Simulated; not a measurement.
A series of runs on SiS2 (1T monolayer).

The cell holds 3 atoms: 1 Si and 2 S. Its edges and angles: a = 3.301 Å, b = 3.301 Å, c = 28.500 Å, α = 90.0°, β = 90.0°, γ = 120.0°. Vacuum lies along c.

```xyz
3
Lattice="3.3007 0.0000 0.0000 -1.6504 2.8585 0.0000 0.0000 0.0000 28.5000" Properties=species:S:1:pos:R:3
Si    0.0000    0.0000   14.2500
S     0.0000    1.9057   15.5736
S     1.6504    0.9528   12.9264
```

The structure was relaxed with PBE. The runs that relaxed it are not among those shown.

G0W0 on PBE, 6×6×1 mesh, PAW set soft_1 files, bands and screening cutoff raised together. Program: an electronic-structure code.

```csv
run,1000 / bands,G0W0 gap (eV)
"965 bands, 135 eV",1.036,2.970
"250 bands, 54 eV",4,2.766
"93 bands, 27 eV",10.75,2.697
```

Fit the values against 1000 / bands by a straight line and predict the withheld run, 529 bands, 90 eV (1000 / bands = 1.89). How good is the prediction?

Least squares: the means are x = 5.263 and y = 2.811 eV; Σ(x − x̄)(y − ȳ) = -1.242 and Σ(x − x̄)² = 49.6, so the slope is -0.02505.

G0W0: 2.943 −0.0250 x eV, with an r.m.s. residual of 0.056 eV. It predicts 2.896 eV; the run gave 2.886 eV, a miss of −0.010 eV, 4 % of the range of the series. The miss is well under the scatter of the fit, which is partly luck.

With all rows in place the slope between neighbours lies between -0.09939 and -0.01018, so the series is no line and its intercept is not to be trusted; the two rows nearest to it give 3.073 eV.

Limits: not at the basis limit; coarse mesh for a sheet.

Measured cost of this study's runs, whether or not they are used above (G0W0, PBE, SiS2, 3 atoms, k-mesh 6×6×1, cutoff 420 eV, contour deformation), all on 4 threads of Arm Neoverse V1, shared host:

| empty bands | screening cutoff | wall time |
| --- | --- | --- |
| 521 | 90 eV | 2.4 min |
| 242 | 54 eV | 34 s |
| 85 | 27 eV | 9.1 s |
| 957 | 135 eV | 10 min |

[Paths, hosts, dates, memory and timing lines, banners, echoed tables and standing remarks are left out of the program output.]

[Logs are printed without paths, hosts, clocks, repeated set-up lines and the standing remarks that a program may print on its own settings, such as how far it seeks lower states.]

[Runs of the session that timed out or met a known fault of the program may be left out.]

[Cells called generated may have been cut or substituted from an entry of the Crystallography Open Database or the Materials Project.]

[Hosts, paths, dates, database ids (printed as entryN), source tags and the programs' standing remarks are cut or masked in the printed files.]
